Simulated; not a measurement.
# ScAlSi in the AlB2 type: phonon-mediated transition temperature

Wanted: λ, ω_log and Tc of ScAlSi in the AlB2 type. The cell shown first is a relaxed one, from steps not shown here.

Calculated with an electronic-structure code; DFT PBE, scalar-relativistic, plane waves, PAW; PAW set soft_1.

The structure was built from a prototype and need not be the compound's stable phase.

## (1) The cell after earlier relaxation steps

The structure is hexagonal, space group P-6m2 (No. 187). The conventional cell has a = 4.118 Å, b = 4.118 Å, c = 3.651 Å, α = 90.00°, β = 90.00°, γ = 120.00°. Sc has 6 Si at 3.00 Å and 6 Al at 3.00 Å nearest. Nearest to Al lie 3 Si at 2.38 Å and 6 Sc at 3.00 Å. Nearest to Si lie 3 Al at 2.38 Å and 6 Sc at 3.00 Å. Farther neighbours are not listed.

## (2) Resistivity: q 3×3×2, k 6×6×6, scattering 12×12×12

The run that gives the couplings also evaluates McMillan's and Allen and Dynes's formulas and, where asked, the Eliashberg equations, over a range of μ*.

File input.yaml:

```yaml
crystal:
  lattice:
    - [4.1184430913, 0.0, 0.0]
    - [-2.0592215457, 3.5666763411, 0.0]
    - [0.0, 0.0, 3.6513298091]
  atoms:
    - { symbol: Sc, position: [0.0, 0.0, 0.0] }
    - { symbol: Al, position: [0.3333333333, 0.6666666667, 0.5] }
    - { symbol: Si, position: [0.6666666667, 0.3333333333, 0.5] }
kpoints:
  mp_grid: { grid: [6, 6, 6] }
hamiltonian:
  xc: pbe
  pseudopotentials: { kind: paw, paw: { folder: soft_1 } }
scf:
  occupations: { method: methfessel_paxton, width: 0.2 }
output:
  eigenvalues: true
phonons:
  method: dfpt
  qmesh: [3, 3, 2]
  temperatures: { t_max: 1000, t_step: 50 }
  qpath:
    path:
      - [[0.0, 0.0, 0.0], [0.5, 0.0, 0.0], [0.33333333, 0.33333333, 0.0], [0.0, 0.0, 0.0], [0.0, 0.0, 0.5], [0.5, 0.0, 0.5], [0.33333333, 0.33333333, 0.5], [0.0, 0.0, 0.5]]
      - [[0.5, 0.0, 0.5], [0.5, 0.0, 0.0]]
      - [[0.33333333, 0.33333333, 0.5], [0.33333333, 0.33333333, 0.0]]
    npoints: 10
  electrical_resistivity:
    mesh: [12, 12, 12]
    temperatures: [20.0, 50.0, 77.0, 100.0, 150.0, 200.0, 300.0, 400.0, 600.0, 800.0]
  superconductivity: { mesh: [12, 12, 12] }
```

Started as:

```
$ dft run input.yaml --threads 4 --pin off --max-ram 12288MiB --backend cpu --events-out ev --progress --plain --runs-dir out
```

Numbers of over 12 decimals in the logs are rounded to 6 here.

What it wrote:

```text
Warning: phonons: the dynamical matrix that this run interpolates holds no multipole term above the dipole-dipole one, and a site of this crystal is no centre of inversion, so its interpolated transverse optical and acoustic branches and sound speeds can stay off near Gamma, and the density of states and the thermodynamics with them. What a run solves at a wave vector of phonons.qpoints, Gamma apart, where the deck admits one, is free of this, and under fd what a larger phonons.supercell samples
Engine: dft, aarch64-unknown-linux-gnu
Pseudopotentials: kind: paw
Pseudopotential: Sc, paw, valence charge 11, recommended cutoff 420 eV (normal), soft_1/Sc.paw
Pseudopotential: Al, paw, valence charge 3, recommended cutoff 420 eV (normal), soft_1/Al.paw
Pseudopotential: Si, paw, valence charge 4, recommended cutoff 420 eV (normal), soft_1/Si.paw
Functional definition: PBE
  parameter kappa = 0.804
  parameter beta = 0.066725
  exchange = pbe_x(kappa = kappa, mu = beta*pi^2/3)
  correlation = pbe_c(beta = beta)
Crystal: 3 atoms, lattice volume = 53.635 Å³
Basis set: ecut = 420 eV, 1021 PW (Γ), exchange–correlation on 60×60×50 points (8 copies of the dense FFT grid, shifted against one another)
Bands: 13, of which v1, the nominal top of the filled ones, is band 9 counted from 1 (8 counted from 0)
Symmetry: 12 space group operations
k-points: 28 of 216 (time reversal used)
Non-local potential: Sc, projectors of the file, l = 0: 3, l = 1: 2, l = 2: 3, l = 3: 1
Non-local potential: Al, projectors of the file, l = 0: 2, l = 1: 2, l = 2: 1
Non-local potential: Si, projectors of the file, l = 0: 2, l = 1: 2, l = 2: 1
PAW form: soft (Blöchl's): semilocal exchange-correlation on the pseudo side does not see the compensation charge
PAW one-centre angular grid: Sc, 590 points (default); XC on 64 Gauss nodes
PAW one-centre angular grid: Al, 110 points (default); XC on 64 Gauss nodes
PAW one-centre angular grid: Si, 110 points (default); XC on 64 Gauss nodes
Initial density: superposition of atomic densities (chi_scale 0.1, normalization cell, long waves kept (reshape's long-wave potential 0.00 eV rms))
Initial wavefunctions: pseudopotential atomic-orbital guess
Functional: x = pbe(κ = 0.804, μ = 0.219515), c = pbe(β = 0.066725)
SCF iter   1: F=—  HF=-3310.598196 eV  |F-HF|=—  |Δ(HF+E_count)|=         —  Δρ=2.46e-2  dr2=3.18e-1  ethr=3.10e-3  ⟨swp⟩=5.0  Hψ=2065  notcnv=0
preconditioner: auto → none  [insulator: Δε(μ)=0.274 eV  Ē_g=6.290 eV  σ=0.200 eV  W_gap=0.87  n_scr=8 (ndim 8)  ℏωp=16.0 eV  f_vac=0.000  D(μ)=0.30/eV (n_scr^D=0)  ε∞_Penn≈7.5]
SCF iter   2: F=—  HF=-3310.525636 eV  |F-HF|=—  |Δ(HF+E_count)|=   7.26e-2  S|Δr|=    0.00e0  Δρ=1.29e-2  dr2=9.49e-2  ethr=1.76e-3  ⟨swp⟩=2.0  Hψ=688  notcnv=0
SCF iter   3: F=—  HF=-3310.496939 eV  |F-HF|=—  |Δ(HF+E_count)|=   2.87e-2  S|Δr|=    0.00e0  Δρ=4.90e-3  dr2=9.71e-3  ethr=5.27e-4  ⟨swp⟩=2.5  Hψ=583  notcnv=0
SCF iter   4: F=—  HF=-3310.493223 eV  |F-HF|=—  |Δ(HF+E_count)|=   3.72e-3  S|Δr|=    0.00e0  Δρ=5.23e-4  dr2=1.92e-4  ethr=5.40e-5  ⟨swp⟩=2.0  Hψ=454  notcnv=0
SCF iter   5: F=—  HF=-3310.493185 eV  |F-HF|=—  |Δ(HF+E_count)|=   3.80e-5  S|Δr|=    0.00e0  Δρ=1.32e-4  dr2=5.33e-6  ethr=1.06e-6  ⟨swp⟩=2.7  Hψ=638  notcnv=0
SCF iter   6: F=—  HF=-3310.493188 eV  |F-HF|=—  |Δ(HF+E_count)|=   2.95e-6  S|Δr|=    0.00e0  Δρ=1.98e-5  dr2=2.45e-7  ethr=2.96e-8  ⟨swp⟩=2.1  Hψ=489  notcnv=0
SCF iter   7: F=—  HF=-3310.493188 eV  |F-HF|=—  |Δ(HF+E_count)|=   4.65e-7  S|Δr|=    0.00e0  Δρ=3.13e-6  dr2=6.68e-9  ethr=1.36e-9  ⟨swp⟩=2.0  Hψ=500  notcnv=0
SCF iter   8: F=—  HF=-3310.493188 eV  |F-HF|=—  |Δ(HF+E_count)|=  1.91e-10  S|Δr|=    0.00e0  Δρ=5.28e-7  dr2=1.70e-10  ethr=3.71e-11  ⟨swp⟩=2.5  Hψ=551  notcnv=0
SCF iter   9: F=-3310.493188 eV  HF=-3310.493188 eV  |F-HF|=2.27e-12  |Δ(HF+E_count)|=  6.82e-12  S|Δr|=    0.00e0  Δρ=7.68e-8  dr2=3.07e-12  ethr=1.00e-12  ⟨swp⟩=5.4  Hψ=1413  notcnv=0
SCF 1 converged in 9 iterations: F = -3310.493188 eV  dr2 = 3.07e-12
  greatest PAW one-centre occupation: 0.998 electrons in one spin orbital (limit 2), on the Sc atom at site 0 (counted from 0), in its partial waves of l = 0
Initial density: read from a saved state, or passed on in memory by an earlier SCF of this step, an earlier step, the calling program or the single point that the run made first
iter 1 solved again at ethr=2.12e-8 eV; its pass at ethr=3.10e-3 eV (dr2=3.82e-6 eV) is discarded
[...]
eigensolver tolerance schedule: the retry pair's looser diagonalisation over-reported the residual by 280742.84 of it (diagonalisation noise at an unbounded share of the residual, at the tolerance the schedule requests for it); recorded, not acted on — ethr = c·dr2/N_el stays at c = 1.0e-1
preconditioner: auto → none  [insulator: Δε(μ)=0.364 eV  Ē_g=6.149 eV  σ=0.200 eV  W_gap=0.94  n_scr=8 (ndim 8)  ℏωp=16.0 eV  f_vac=0.000  D(μ)=0.27/eV (n_scr^D=0)  ε∞_Penn≈7.8]
[...]
SCF iter   3: F=-3310.493188 eV  HF=-3310.493188 eV  |F-HF|=9.09e-13  |Δ(HF+E_count)|=    0.00e0  S|Δr|=    0.00e0  Δρ=4.97e-8  dr2=1.12e-12  ethr=1.00e-12  ⟨swp⟩=1.0  Hψ=840  notcnv=0
SCF 2 converged in 3 iterations: F = -3310.493188 eV  dr2 = 1.12e-12
phonons: the bands overlap, so this run is a metal and interpolates without the dipole-dipole term. If the crystal is really an insulator or semiconductor, its LO-TO splitting is missing
NSCF: frozen V_eff on 28 k-points
WARN: eigensolver did not converge in 4 slots of this pass, the one above among them; of largest residual over every band (k=5): 1 band(s) unlocked (lowest unlocked band 12, counted from 0; max residual 7.20e-4 eV among the unlocked bands, 7.20e-4 eV over every band); of lowest unlocked band (k=4): band 12
NSCF: frozen V_eff on 52 k-points
DFPT response loops at q = (0, 0, 0) (fractional): preconditioner auto → Kerker (q_TF=auto, 2.274 Å⁻¹) (partly filled bands, converged f_vac=0.000); β = 1.00, the filter's whole step (`scf.mixing.beta` (0.50) is not read by the response loops under this deck's `scf.mixing.preconditioner`; to damp them name `kerker` or `kerker_dos`, under which they read `scf.mixing.beta`, and type it under 1.00, their step now; both keys bind the ground state too); Broyden in place of MSR1
NSCF: frozen V_eff on 104 k-points
DFPT response loops at q = (0, 0, -0.5) (fractional): mixed as the last ones told, above
NSCF: frozen V_eff on 168 k-points
DFPT response loops at q = (0, 0.333333, 0) (fractional): mixed as the last ones told, above
NSCF: frozen V_eff on 168 k-points
DFPT response loops at q = (0, 0.333333, -0.5) (fractional): mixed as the last ones told, above
[...]
200.00      1.5802e1              no      1.4570e1      1.4570e1      1.8265e1        1.6699e1          1.5322e1
    300.00      2.6202e1              no      2.4004e1      2.4004e1      3.0599e1        2.7369e1          2.5477e1
    400.00      3.6218e1              no      3.2858e1      3.2858e1      4.2936e1        3.7834e1          3.5265e1
    600.00      5.6043e1              no      4.9991e1      4.9991e1      6.8145e1        5.9428e1          5.4688e1
    800.00      7.6268e1              no      6.7248e1      6.7249e1      9.4306e1        8.3527e1          7.4604e1
  mean free path at 20 K (of a tensor a third of its trace): 20663 nm by what each carries, 15539 by the Fermi surface alone
  Hall coefficient in a weak field at 20 K (a third of the trace): 3.345e-9 m³/C (how far it moves between the two finest meshes is not known); by each state's relaxation time: 3.861e-9 m³/C; by a constant relaxation time: 2.158e-9 m³/C
  mean free path at 50 K (of a tensor a third of its trace): 577 nm by what each carries, 469 by the Fermi surface alone
  Hall coefficient in a weak field at 50 K (a third of the trace): 1.971e-9 m³/C (how far it moves between the two finest meshes is not known); by each state's relaxation time: 2.206e-9 m³/C; by a constant relaxation time: 2.166e-9 m³/C
  mean free path at 77 K (of a tensor a third of its trace): 171 nm by what each carries, 147 by the Fermi surface alone
  Hall coefficient in a weak field at 77 K (a third of the trace): 1.830e-9 m³/C (how far it moves between the two finest meshes is not known); by each state's relaxation time: 2.003e-9 m³/C; by a constant relaxation time: 2.141e-9 m³/C
  mean free path at 100 K (of a tensor a third of its trace): 94.1 nm by what each carries, 83.1 by the Fermi surface alone
  Hall coefficient in a weak field at 100 K (a third of the trace): 1.823e-9 m³/C (how far it moves between the two finest meshes is not known); by each state's relaxation time: 1.958e-9 m³/C; by a constant relaxation time: 2.110e-9 m³/C
  mean free path at 150 K (of a tensor a third of its trace): 44.6 nm by what each carries, 40.8 by the Fermi surface alone
  Hall coefficient in a weak field at 150 K (a third of the trace): 1.811e-9 m³/C (how far it moves between the two finest meshes is not known); by each state's relaxation time: 1.912e-9 m³/C; by a constant relaxation time: 2.034e-9 m³/C
  mean free path at 200 K (of a tensor a third of its trace): 28.9 nm by what each carries, 26.9 by the Fermi surface alone
  Hall coefficient in a weak field at 200 K (a third of the trace): 1.780e-9 m³/C (how far it moves between the two finest meshes is not known); by each state's relaxation time: 1.870e-9 m³/C; by a constant relaxation time: 1.959e-9 m³/C
  mean free path at 300 K (of a tensor a third of its trace): 17.2 nm by what each carries, 16.3 by the Fermi surface alone
  Hall coefficient in a weak field at 300 K (a third of the trace): 1.699e-9 m³/C (how far it moves between the two finest meshes is not known); by each state's relaxation time: 1.783e-9 m³/C; by a constant relaxation time: 1.812e-9 m³/C
  mean free path at 400 K (of a tensor a third of its trace): 12.3 nm by what each carries, 11.8 by the Fermi surface alone
  Hall coefficient in a weak field at 400 K (a third of the trace): 1.616e-9 m³/C (how far it moves between the two finest meshes is not known); by each state's relaxation time: 1.697e-9 m³/C; by a constant relaxation time: 1.667e-9 m³/C
  mean free path at 600 K (of a tensor a third of its trace): 7.80 nm by what each carries, 7.68 by the Fermi surface alone
  Hall coefficient in a weak field at 600 K (a third of the trace): 1.455e-9 m³/C (how far it moves between the two finest meshes is not known); by each state's relaxation time: 1.531e-9 m³/C; by a constant relaxation time: 1.368e-9 m³/C
  mean free path at 800 K (of a tensor a third of its trace): 5.60 nm by what each carries, 5.67 by the Fermi surface alone
  Hall coefficient in a weak field at 800 K (a third of the trace): 1.303e-9 m³/C (as a tensor it moves by 47.6 % between the two finest meshes); by each state's relaxation time: 1.376e-9 m³/C; by a constant relaxation time: 1.078e-9 m³/C
  the resistivity times a path that all electrons share, by the Fermi surface of the deck's mesh alone (a third of the trace): 4.173e-15 Ω·m²
  not converged in the mesh (λ; λ_tr; the resistivity at 20 K by 59.14 %; the resistivity at 50 K by 69.91 %; the resistivity at 77 K by 83.89 %; the resistivity at 100 K by 90.04 %; the resistivity at 150 K by 94.02 %; the resistivity at 200 K by 91.63 %; the resistivity at 300 K by 80.29 %; the resistivity at 400 K by 69.32 %; the resistivity at 600 K by 57.05 %; the resistivity at 800 K by 52.58 %): between neighb [...]
  vibrations of 18 cells: unjudged by the run; compare a larger repeat
  the changes of the potential over all sites missed a rigid shift's by 0.00 % (the site terms' by 0.01 %)
  between the force constants' wavevectors the phonons are obtained by Fourier interpolation alone: along a vector of fewer than three repeats the shortest translation of the supercell is 7.303 Å, and under 7.500 Å the phonon self-energy is left out by default: enlarge phonons.supercell (under dfpt, phonons.qmesh)
--- Superconductivity: potentials and phonons of a 3×3×2 supercell ---
           mesh         λ    ħω_log (meV)  μ* declared at (meV)
       12×12×12    0.1412          21.078               28.151
          6×6×6    0.1631          20.783               27.029
          3×3×3    0.2084          20.012               26.316
  λ by the species' shares of the modes' patterns: Sc 0.0567, Al 0.0432, Si 0.0414
  with the Fermi level up to 60.2 meV (the hardest mode) off, states and modes as they are: density of states 0.2581 to 0.2904 /eV of one spin and cell, λ 0.1351 to 0.1727
  transition temperature on the deck's mesh (K), isotropic and anisotropic, restricted to the Fermi surface (FSR) and over the full bandwidth (FBW), and the last with the density of states resolved in a narrower window:
        μ*   McMillan   Allen–Dynes      iso. FSR      iso. FBW    aniso. FSR    aniso. FBW  narrow window
      0.08      0.000         0.000    none_found    none_found    none_found    none_found     none_found
      0.10      0.000         0.000    none_found    none_found    none_found    none_found     none_found
      0.12      0.000         0.000    none_found    none_found    none_found    none_found     none_found
      0.13          -             -    none_found    none_found    none_found    none_found     none_found
      0.14          -             -    none_found    none_found    none_found    none_found     none_found
      0.16          -             -    none_found    none_found    none_found    none_found     none_found
      0.20          -             -    none_found    none_found    none_found    none_found     none_found
  none_found: no transition down to 0.1 K
  isotope coefficients −∂ln Tc/∂ln M under μ* = 0.13, the force constants as they are, of the isotropic transitions restricted to the Fermi surface and over the full bandwidth: Sc - and -, Al - and -, Si - and -
  not converged in the mesh (λ): between neighbouring meshes, the two finest first, λ moves by 15.45 % and 27.79 % and the anisotropic transition temperature over the full bandwidth at μ* = 0.13 by nothing (neither mesh has one) and nothing (neither mesh has one); converged means that the two finest part by at most 2.00 % and 5.00 %
  vibrations of 18 cells: unjudged by the run; compare a larger repeat
  the changes of the potential over all sites missed a rigid shift's by 0.00 % (the site terms' by 0.01 %)
  between the force constants' wavevectors the phonons are obtained by Fourier interpolation alone: along a vector of fewer than three repeats the shortest translation of the supercell is 7.303 Å, and under 7.500 Å the phonon self-energy is left out by default: enlarge phonons.supercell (under dfpt, phonons.qmesh)
[key lines of the parts left out:]
SCF converged after 9 iterations
Free energy (F): -3310.493188 eV
Fermi energy:    9.626430 eV
```

Elapsed: 96 s, on 4 threads of Arm Neoverse V1, shared host; peak memory 0.75 GiB.

In the SCF lines HF is the Harris–Foulkes energy and dr2 the Hartree energy of the density residual, in eV; the loop may stop once dr2 is under the threshold and the program's other checks hold. Hψ counts applications of the Hamiltonian.

Numbers from this step:

- volume per atom: 17.88 Å³/atom
- metallic on mesh: yes
- gap on the k-mesh: 0 eV
- zero point energy: 0.1365 eV/cell
- share of imaginary modes in the plain interpolation between solved wavevectors: 0
- highest frequency, solved or plainly interpolated: 485.7 cm⁻¹
- Debye temperature (second moment): 511 K
- resistivity at 300 K: 26.2 μΩ cm, mean of the axes
- coupling constant λ: 0.1412
- density of states at the Fermi level: 0.2614 states/eV a spin and cell
- log mean phonon energy ħω_log: 21.08 meV
- transport coupling constant λ_tr: 0.144, 0.144, 0.1675 (xx, yy, zz)
- Drude plasma energy: 2.53, 2.53, 2.463 eV (xx, yy, zz)
- resistivity times mean free path: 43.8, 43.8, 37.58 × 10⁻¹⁶ Ω m² (xx, yy, zz)
- second-moment phonon energy ħω₂: 28.15 meV

An empty cell: under 1 mK by a formula, or no transition down to the floor of the Eliashberg search. Transition temperatures:

```tsv
μ*	McMillan Tc (K)	Allen–Dynes Tc (K)
0.08	-	-
0.1	-	-
0.12	-	-
0.13	-	-
0.14	-	-
0.16	-	-
0.2	-	-
```

(Part 1 of 2 ends here.)

[Logs are printed without paths, hosts, clocks, repeated set-up lines and the standing remarks that a program may print on its own settings, such as how far it seeks lower states.]

[Hosts, paths, dates, database ids (printed as entryN), source tags and the programs' standing remarks are cut or masked in the printed files.]
